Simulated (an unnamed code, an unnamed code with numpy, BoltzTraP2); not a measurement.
## Na3SeI (invented, antiperovskite type): Seebeck coefficient, 900 K against p-type doping, fitted and tested on a withheld row

System: Na3SeI (invented, antiperovskite type), 1 I, 1 Se and 3 Na in the cell, space group Pm-3m. Cell as run: a = 5.328, b = 5.328, c = 5.328 Å, angles 90.0, 90.0, 90.0°, 5 atoms. From the study “Na3SeI (invented, antiperovskite type): band edges, effective masses and transport”.

Method: DFT LDA, scalar-relativistic, plane waves, PAW (unnamed code). Settings shared by all rows: cutoff 420 eV. The valence top is 3-fold degenerate, so holes have several branches whose masses depend on direction. Spin–orbit coupling, left out here, would split a branch off, which lowers the hole density of states and the p-type Seebeck coefficient. Semilocal functionals usually give gaps that are too small, and light masses that are too light along with them. Spin–orbit coupling is left out, which can shift and split bands of the heavier elements. The structure was built on a prototype and is not known to exist; its stability against other structures was not tested.

Boltzmann transport in rigid bands with a constant relaxation time, without phonon drag. Mean of the diagonal.

The table, with one value held back:

```csv
p-type doping (cm⁻³),"Seebeck coefficient, 900 K (μV/K)"
1.000e17,1059.5
1.000e18,861.1
3.000e18,766.4
1.000e19,662.7
3.000e19,568.1
1.000e20,?
3.000e20,370.7
1.000e21,269.4
```

**Question.** What Seebeck coefficient, 900 K should the row at p-type doping = 1.000e20 cm⁻³ hold? Fit a suitable law to the other rows.

**Law.** For a non-degenerate semiconductor the Seebeck coefficient moves by (k/e) ln 10 = 198 μV/K for each decade of carriers, a straight line in log10 n. Only rows with |S| over 200 μV/K (a picked bound, near the onset of degeneracy) and past any maximum of |S| are used. In symbols, S = c0 + c1 log10 n, with Seebeck coefficient, 900 K in μV/K.

**Fit.** Least squares on 7 rows: the means are 19.0616 for log10 n and 651.129 for the value; the sums about the means are Sxx = 11.656 and Sxy = -2304.26. So c1 = Sxy/Sxx = -197.688 and c0 = 651.129 − c1 × 19.0616 = 4419.36.

```csv
p-type doping (cm⁻³),log10 n,computed,fit,computed − fit
1.000e17,17,1059.5,1058.66,0.84
1.000e18,18,861.1,860.98,0.12
3.000e18,18.477,766.4,766.68,-0.28
1.000e19,19,662.7,663.29,-0.59
3.000e19,19.477,568.1,568.99,-0.89
3.000e20,20.477,370.7,371.30,-0.60
1.000e21,21,269.4,267.91,1.49
```

The slope is -198 μV/K a decade, 100 % of the non-degenerate 198.

**Prediction.** At p-type doping = 1.000e20 cm⁻³, log10 n = 20, so the law predicts 465.60 μV/K. The computed value is 464.6 μV/K, 1.00 below the prediction (0.2 % of it). The row lies between fitted rows, so this is an interpolation. The miss is about equal to the rms residual of the fit, 0.80.

Measured cost of this study's runs, whether or not they are used above (unnamed code, LDA, Na3SeI, 5 atoms, cutoff 420 eV), all on 4 threads of AMD EPYC 9R45 (Zen 5), shared host:

| run | k-mesh | dense mesh | runs | wall time |
| --- | --- | --- | --- | --- |
| SCF | 4×4×4 | – | 1 | 0.57 s |
| cell relaxation | 6×6×6 | – | 3 | 1.4 to 6.3 s each |
| SCF, dense-mesh levels and bands, from a saved state | 6×6×6 | 10×10×10 | 1 | 2.2 s |
| SCF and states at listed k-points, from a saved state | 6×6×6 | – | 3 | 1.1 to 3.4 s each |

[Launcher and loader lines and one remark on files are left out of these logs.]

[Logs are printed without paths, hosts, clocks, repeated set-up lines and the standing remarks that a program may print on its own settings, such as how far it seeks lower states.]

[Hosts, paths, dates, database ids (printed as entryN), source tags and the programs' standing remarks are cut or masked in the printed files.]
